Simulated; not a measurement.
# LiRuSe2 in the alpha-NaFeO2 structure: does it carry moments?

Aim: find out whether LiRuSe2 in the alpha-NaFeO2 structure keeps magnetic moments.

Calculated with an electronic-structure code; PBEsol with U = 1.6 eV on Ru d, ortho-atomic projectors; plane waves, U on orthogonalised atomic orbitals unless named otherwise, collinear spin, no spin–orbit coupling.

### 1. Starting point

Symmetry: R-3m, No. 166, trigonal system. Conventional cell: a = 3.688 Å, b = 3.688 Å, c = 16.756 Å, α = 90.00°, β = 90.00°, γ = 120.00°. Nearest to Li lie 6 Se at 2.62 Å. Nearest to Ru lie 6 Se at 2.48 Å. Nearest to Se lie 3 Ru at 2.48 Å and 3 Li at 2.62 Å. alpha-NaFeO2 prototype, lattice guessed from radii. Farther neighbours and most contacts between anions are not listed.

This cell was built for the study (alpha-NaFeO2 prototype, lattice guessed from radii), not taken from an experiment; the compound need not form in this structure.

The cell was relaxed beforehand under PBEsol with U = 2 eV on Ru d, ortho-atomic projectors, D3(BJ) dispersion, from parallel moments.

### 2. Probe run

One run in the crystal's own cell, under PBEsol with U = 1.6 eV on Ru d, ortho-atomic projectors, shows which elements keep a moment. Transition or f elements with 0.3 μB or more enter the spin model; moments induced on other atoms do not.

File input.yaml:

```yaml
crystal:
  lattice:
    - [1.844161885, 1.064742611, 5.58546197]
    - [-1.844161885, 1.064742611, 5.58546197]
    - [0.0, -2.129439472, 5.58547069]
  atoms:
    - { symbol: Li, position: [0.0, 0.0, 0.0] }
    - { symbol: Ru, position: [0.5, 0.5, 0.5], spin: 2.0 }
    - { symbol: Se, position: [0.242258684, 0.242258684, 0.242258684] }
    - { symbol: Se, position: [0.757741316, 0.757741316, 0.757741316] }
magnetization:
  spin_polarized: true
kpoints:
  mp_grid: { grid: [8, 8, 8] }
hamiltonian:
  xc: pbesol
  hubbard:
    sites: [{ species: Ru, l: d, u_eff: 1.6 }]
    projectors: ortho-atomic
scf:
  occupations: { method: fermi_dirac, width: 0.05 }
output:
  eigenvalues: true
```

Run with:

```bash
> dft run input.yaml --threads 4 --pin off --max-ram 8192MiB --backend cpu --events-out ev --progress --plain --runs-dir out
```

Numbers of over 12 decimals in the logs are rounded to 6 here.

The program printed:

```text
basis.fft_grid_basis auto: the FFT boxes are laid along the combinations [[1, 0, -1], [0, 1, -1], [0, 0, 1]] of the cell's own vectors, 3.688, 3.688 and 5.978 Å long. The dense box has 25×25×40 points. Along the cell's own vectors, as sized, it would have 40×40×40, 2.56 times as many. Of the 12 symmetry operations that the crystal satisfies within crystal.symmetry.tolerance (time reversal apart; of a slab, those that [...]
Engine: dft, aarch64-unknown-linux-gnu
Pseudopotentials: kind: paw
Pseudopotential: Li, paw, valence charge 3, recommended cutoff 420 eV (normal), Li.paw
Pseudopotential: Ru, paw, valence charge 16, recommended cutoff 420 eV (normal), Ru.paw
Pseudopotential: Se, paw, valence charge 16, recommended cutoff 420 eV (normal), Se.paw
Functional definition: PBEsol
  exchange = pbesol_x
  correlation = pbesol_c
Crystal: 4 atoms, lattice volume = 65.803 Å³
Basis set: ecut = 420 eV, 1273 PW (Γ), FFT grids on a1−a3, a2−a3, a3
Bands: 32, of which v1, the nominal top of the filled ones, is band 26 counted from 1 (25 counted from 0)
Symmetry: 12 space group operations
Space group: R-3m (ITA 166), of the structure as read, at distance tolerance 4.0e-5 Å
Magnetic group: BNS 166.97 (UNI 1327), of the structure as read, at distance tolerance 4.0e-5 Å
k-points: 65 of 512
Non-local potential: Li, projectors of the file, l = 0: 3, l = 1: 2, l = 2: 1
Non-local potential: Ru, projectors of the file, l = 0: 3, l = 1: 2, l = 2: 2, l = 3: 1
Non-local potential: Se, projectors of the file, l = 0: 2, l = 1: 2, l = 2: 3, l = 3: 1
PAW form: soft (Blöchl's): semilocal exchange-correlation on the pseudo side does not see the compensation charge
PAW frozen core: Ru, regenerated for the run's functional, and the local potential with it (the file was generated under x = pbe(κ = 0.804, μ = 0.219515), c = pbe(β = 0.066725))
PAW frozen core: Se, regenerated for the run's functional, and the local potential with it (the file was generated under x = pbe(κ = 0.804, μ = 0.219515), c = pbe(β = 0.066725))
PAW one-centre angular grid: Li, 110 points (default); XC on 64 Gauss nodes
PAW one-centre angular grid: Ru, 590 points (default); XC on 64 Gauss nodes
PAW one-centre angular grid: Se, 590 points (default); XC on 64 Gauss nodes
Initial density: superposition of atomic densities (chi_scale 0.1, normalization cell, long waves kept (reshape's long-wave potential 0.00 eV rms))
Starting moments: Σ|m| = 2 μB on 1 of 4 sites
Initial wavefunctions: pseudopotential atomic-orbital guess
Functional: x = pbesol(κ = 0.804, μ = 0.123457), c = pbesol(β = 0.046)
iter 1 solved again at ethr=9.48e-4 eV; its pass at ethr=3.10e-3 eV (dr2=4.83e-1 eV) is discarded
[...]
iter 19 did not close the SCF: its close was put off for a magnetic moment that had not settled (scf_convergence_deferred on its scf_iter line)
SCF iter  19: F=-16868.477982 eV  HF=-16868.477982 eV  |F-HF|=4.71e-9  |Δ(HF+E_count)|=   7.99e-9  Δρ=1.19e-6 (↑1.07e-6 ↓1.19e-6)  dr2=7.45e-9  dr2_m=1.76e-10  M=0.000 μB ∫|m|=0.000 μB  β_m=0.99  ethr=9.03e-11  ⟨swp⟩=1.0  Hψ=9445  notcnv=0
SCF iter  20: F=-16868.477982 eV  HF=-16868.477982 eV  |F-HF|=1.59e-9  |Δ(HF+E_count)|=   1.06e-9  Δρ=7.29e-7 (↑7.29e-7 ↓4.17e-7)  dr2=1.90e-9  dr2_m=3.00e-11  M=0.000 μB ∫|m|=0.000 μB  ethr=1.46e-11  ⟨swp⟩=1.6  Hψ=9794  notcnv=0
SCF 1 converged in 20 iterations: F = -16868.477982 eV  dr2 = 1.90e-9
[...]
WARN: the starting moments were not kept: the SCF closed with an absolute magnetisation of 6.9e-5 μB, where they sum to 2 μB in size (1 site). That is at most 0.1 of that sum. Measured as dr2_m measures the in/out step, that magnetisation stands 1.4e-9 eV from none, at or under the dr2_threshold of 1.0e-7 eV: it is no larger than a step whose dr2_m would equal this threshold. The system may hold no moment; this SCF s [...]
SCF converged after 20 iterations
Magnetization: 0.0001 μB (25.5000 up, 25.5000 down)
Absolute magnetization: 0.0001 μB (∫|ρ↑−ρ↓|, with the PAW one-centre terms)
Spin contamination: 0.0000 ħ² per cell (⟨S²⟩ above its minimum at these occupations)
Per-site moments (μB) at R_I (Å): [(5.992098722263065e-7, 1.080680), (4.5858606969686027e-5, 1.022050), (4.276804861305241e-6, 1.022050), (4.276804861364942e-6, 1.022050)]
Free energy (F): -16868.477982 eV
Harris-Foulkes:  -16868.477982 eV  (|F-HF|=1.59e-9)
Internal energy: -16868.453017 eV  (E = F + TS)
E sigma→0 (E₀):  -16868.465500 eV
Entropy (-TS):   -0.024965 eV (-6.241 meV/atom)
Fermi energy:    11.790443 eV
--- Per-component energies (eV) ---
  E_band       = -936.580644
  E_kinetic    = 780.699335
  E_local      = -6832.329162  (includes V_loc(G=0)·N_el)
  E_nonlocal   = -869.311356
  E_hartree    = 3120.522074
  E_xc         = -408.851966
  E_vxc        = -451.526912  (∫ρ·V_xc dr)
  E_hubbard    = 1.282903  (on-site DFT+U / exact-exchange correction)
  E_vhub       = -3.337887  (the Hubbard potential's part of the band-sum identity)
  E_paw        = -7157.074485  (= ΣΔE_a)
  E_vpaw       = 198.180462  (= ΣTr[D̂ρ^β])
  E_aug_tail   = -0.001319  (compensation charges beyond the density's cutoff)
  E_ewald      = -5505.659238
  E_core_change = 2.270197  (= ΣΔE_core)
  E_smearing   = -0.024965  (= −TS)
  E_closure    = 0.000000  (closes the sum)
  Σ components = -16868.477982   (vs F -16868.477982, Δ=0.00e0)
--- Band table (eV; the first three rows and the last of 130) ---
  k-point 0 ↑: bands = [... 22 lower, 11.3829, 11.3829, 11.4586, 11.8081, 14.9441, 14.9441, 15.9528, 17.0153, ... 2 higher]
  k-point 1 ↑: bands = [... 22 lower, 10.9028, 11.6400, 11.7049, 11.9903, 13.8097, 14.5415, 16.8354, 17.7641, ... 2 higher]
  k-point 2 ↑: bands = [... 22 lower, 10.3155, 11.0545, 11.8147, 11.9749, 13.8598, 14.0895, 16.9235, 18.8988, ... 2 higher]
  k-point 64 ↓: bands = [... 22 lower, 10.1375, 11.1590, 11.1590, 11.8043, 14.9353, 14.9353, 16.9047, 17.7177, ... 2 higher]
Occupation matrices written to <dir>
```

Run time: 6.5 s. Hardware: 4 threads of Arm Neoverse V2, shared host; peak memory 0.54 GiB.

No atom keeps a moment above 0.05 μB.

The run ends non-magnetic; no element reaches 0.3 μB.

### 3. Parallel start

The parallel start is run again with a narrower occupation width, which is kinder to small moments.

Edit input.yaml of step 2 so:

```diff
@@ -20,3 +20,3 @@
 scf:
-  occupations: { method: fermi_dirac, width: 0.05 }
+  occupations: { method: fermi_dirac, width: 0.04 }
 output:
```

The program printed:

```text
[...]
Crystal: 4 atoms, lattice volume = 65.803 Å³
Basis set: ecut = 420 eV, 1273 PW (Γ), FFT grids on a1−a3, a2−a3, a3
Bands: 32, of which v1, the nominal top of the filled ones, is band 26 counted from 1 (25 counted from 0)
Symmetry: 12 space group operations
[...]
k-points: 65 of 512
[...]
Starting moments: Σ|m| = 2 μB on 1 of 4 sites
[...]
SCF iter  20: F=-16868.473447 eV  HF=-16868.473447 eV  |F-HF|=3.38e-10  |Δ(HF+E_count)|=   1.41e-8  Δρ=5.74e-7 (↑5.74e-7 ↓2.93e-7)  dr2=6.02e-10  dr2_m=3.83e-11  M=0.000 μB ∫|m|=0.000 μB  ethr=1.87e-11  ⟨swp⟩=1.0  Hψ=11980  notcnv=0
SCF 1 converged in 20 iterations: F = -16868.473447 eV  dr2 = 6.02e-10
[...]
SCF converged after 20 iterations
Magnetization: 0.0001 μB (25.5000 up, 25.5000 down)
Absolute magnetization: 0.0001 μB (∫|ρ↑−ρ↓|, with the PAW one-centre terms)
[...]
Per-site moments (μB) at R_I (Å): [(4.106479220027852e-7, 1.080680), (3.748020462363522e-5, 1.022050), (2.817651995198477e-6, 1.022050), (2.8176519953048173e-6, 1.022050)]
Free energy (F): -16868.473447 eV
[...]
Internal energy: -16868.457136 eV  (E = F + TS)
E sigma→0 (E₀):  -16868.465292 eV
Entropy (-TS):   -0.016310 eV (-4.078 meV/atom)
Fermi energy:    11.783055 eV
[...]
--- Band table (eV; the first three rows and the last of 130) ---
  k-point 0 ↑: bands = [... 22 lower, 11.3830, 11.3830, 11.4587, 11.8079, 14.9443, 14.9443, 15.9526, 17.0152, ... 2 higher]
  k-point 1 ↑: bands = [... 22 lower, 10.9028, 11.6400, 11.7050, 11.9901, 13.8100, 14.5417, 16.8353, 17.7639, ... 2 higher]
  k-point 2 ↑: bands = [... 22 lower, 10.3154, 11.0544, 11.8149, 11.9750, 13.8602, 14.0896, 16.9235, 18.8987, ... 2 higher]
  k-point 64 ↓: bands = [... 22 lower, 10.1374, 11.1590, 11.1590, 11.8042, 14.9355, 14.9355, 16.9049, 17.7177, ... 2 higher]
Occupation matrices written to <dir>
```

The job ended after 6.5 s (4 threads; peak memory 0.54 GiB).

No atom keeps a moment above 0.05 μB.

The run ends non-magnetic.

### 4. Compensated q=(0,1/2,1/2) +− start

Some crystals lose a parallel moment but keep an opposed one, so this pattern is tried.

input.yaml, the sections that differ from step 3:

```yaml
crystal:
  lattice:
    - [1.844161885, 1.064742611, 5.58546197]
    - [-3.68832377, 2.129485222, 11.17092394]
    - [-1.844161885, -1.064696861, 11.17093266]
  atoms:
    - { symbol: Li, position: [0.0, 0.0, 0.0] }
    - { symbol: Li, position: [0.0, 0.5, 0.0] }
    - { symbol: Ru, position: [0.5, 0.0, 0.5], spin: 2.0 }
    - { symbol: Ru, position: [0.5, 0.5, 0.5], spin: -2.0 }
    - { symbol: Se, position: [0.242258684, 0.0, 0.242258684] }
    - { symbol: Se, position: [0.242258684, 0.5, 0.242258684] }
    - { symbol: Se, position: [0.757741316, 0.0, 0.757741316] }
    - { symbol: Se, position: [0.757741316, 0.5, 0.757741316] }
output:
  eigenvalues: true
  write_density: true
  write_potential: true
  elf: true
  volumetric_format: npy
# magnetization, kpoints, hamiltonian, scf: as in step 3
```

The program printed:

```text
[...]
Crystal: 8 atoms, lattice volume = 131.607 Å³
Basis set: ecut = 420 eV, 2571 PW (Γ), FFT grids on a1, −2a1+a2, −a2+a3
Bands: 64, of which v1, the nominal top of the filled ones, is band 51 counted from 1 (50 counted from 0)
Symmetry: 4 space group operations
[...]
k-points: 170 of 512
[...]
Starting moments: Σ|m| = 4 μB on 2 of 8 sites
[...]
k-point 1 ↑: bands = [... 47 lower, 10.9803, 11.4066, 11.6398, 11.7037, 11.9894, 13.8101, 14.1914, 14.5414, ... 9 higher]
  k-point 2 ↑: bands = [... 47 lower, 11.0540, 11.0750, 11.8035, 11.8138, 11.9747, 13.4953, 13.8601, 14.0893, ... 9 higher]
  k-point 169 ↓: bands = [... 47 lower, 10.7060, 11.6139, 11.6139, 12.3749, 12.3749, 13.3504, 13.3504, 14.6763, ... 9 higher]
Occupation matrices written to <dir>
[key lines of the parts left out:]
SCF converged after 21 iterations
Magnetization: 0.0000 μB (51.0000 up, 51.0000 down)
Free energy (F): -33736.947774 eV
Fermi energy:    11.793342 eV
```

Wall time 1.7 min (4 threads); peak memory 3 GiB; 6.8 min of CPU time.

No atom keeps a moment above 0.05 μB.

The run ends non-magnetic.

### 5. Compensated q=(0,0,1/2) +− start

Some crystals lose a parallel moment but keep an opposed one, so this pattern is tried.

This run holds the same structure in another cell (b 11.955 → 5.978 Å, c 11.372 → 11.955 Å, α 18.0 → 35.9°, β 31.7 → 35.9°).

input.yaml, the sections that differ from step 4:

```yaml
crystal:
  lattice:
    - [1.844161885, 1.064742611, 5.58546197]
    - [-1.844161885, 1.064742611, 5.58546197]
    - [0.0, -4.258878944, 11.17094138]
  atoms:
    - { symbol: Li, position: [0.0, 0.0, 0.0] }
    - { symbol: Li, position: [0.0, 0.0, 0.5] }
    - { symbol: Ru, position: [0.5, 0.5, 0.25], spin: 2.0 }
    - { symbol: Ru, position: [0.5, 0.5, 0.75], spin: -2.0 }
    - { symbol: Se, position: [0.242258684, 0.242258684, 0.121129342] }
    - { symbol: Se, position: [0.242258684, 0.242258684, 0.621129342] }
    - { symbol: Se, position: [0.757741316, 0.757741316, 0.378870658] }
    - { symbol: Se, position: [0.757741316, 0.757741316, 0.878870658] }
kpoints:
  mp_grid: { grid: [8, 8, 4] }
output:
  eigenvalues: true
# magnetization, hamiltonian, scf: as in step 4
```

The program printed:

```text
[...]
Crystal: 8 atoms, lattice volume = 131.607 Å³
Basis set: ecut = 420 eV, 2573 PW (Γ)
Bands: 64, of which v1, the nominal top of the filled ones, is band 51 counted from 1 (50 counted from 0)
Symmetry: 4 space group operations
[...]
k-points: 78 of 256
[...]
Starting moments: Σ|m| = 4 μB on 2 of 8 sites
[...]
k-point 1 ↑: bands = [... 47 lower, 11.3051, 11.6400, 11.6540, 11.7050, 11.9901, 13.8100, 14.0320, 14.1460, ... 9 higher]
  k-point 2 ↑: bands = [... 47 lower, 11.0544, 11.8149, 11.8150, 11.9751, 11.9751, 13.8602, 13.8602, 14.0896, ... 9 higher]
  k-point 77 ↓: bands = [... 47 lower, 10.6083, 11.4706, 11.4706, 12.0841, 12.0841, 13.7853, 13.7853, 14.8050, ... 9 higher]
Occupation matrices written to <dir>
[key lines of the parts left out:]
SCF converged after 22 iterations
Magnetization: 0.0000 μB (51.0000 up, 51.0000 down)
Free energy (F): -33736.946903 eV
Fermi energy:    11.783048 eV
```

Elapsed: 48 s, on 4 threads; peak memory 1.7 GiB.

No atom keeps a moment above 0.05 μB.

The run ends non-magnetic.

### 6. What came out

```json
{
  "start “parallel +”": "non-magnetic",
  "start “compensated q=(0,1/2,1/2) +−”": "non-magnetic",
  "start “compensated q=(0,0,1/2) +−”": "non-magnetic"
}
```

LiRuSe2 in the alpha-NaFeO2 structure keeps no moment at this level from any start that finished. The cell was built from a prototype and relaxed; a distortion that needs a larger cell, or another structure that the compound may prefer, is not captured.

[Logs and program files are shortened in this print: banners, set-up blocks, solver, clock and traceback lines can be left out without a mark of their own.]

[Logs are printed without paths, hosts, clocks, repeated set-up lines and the standing remarks that a program may print on its own settings, such as how far it seeks lower states.]

[Hosts, paths, dates, database ids (printed as entryN), source tags and the programs' standing remarks are cut or masked in the printed files.]

[Where a cell is said to come from a database of computed structures, the database is the Materials Project.]
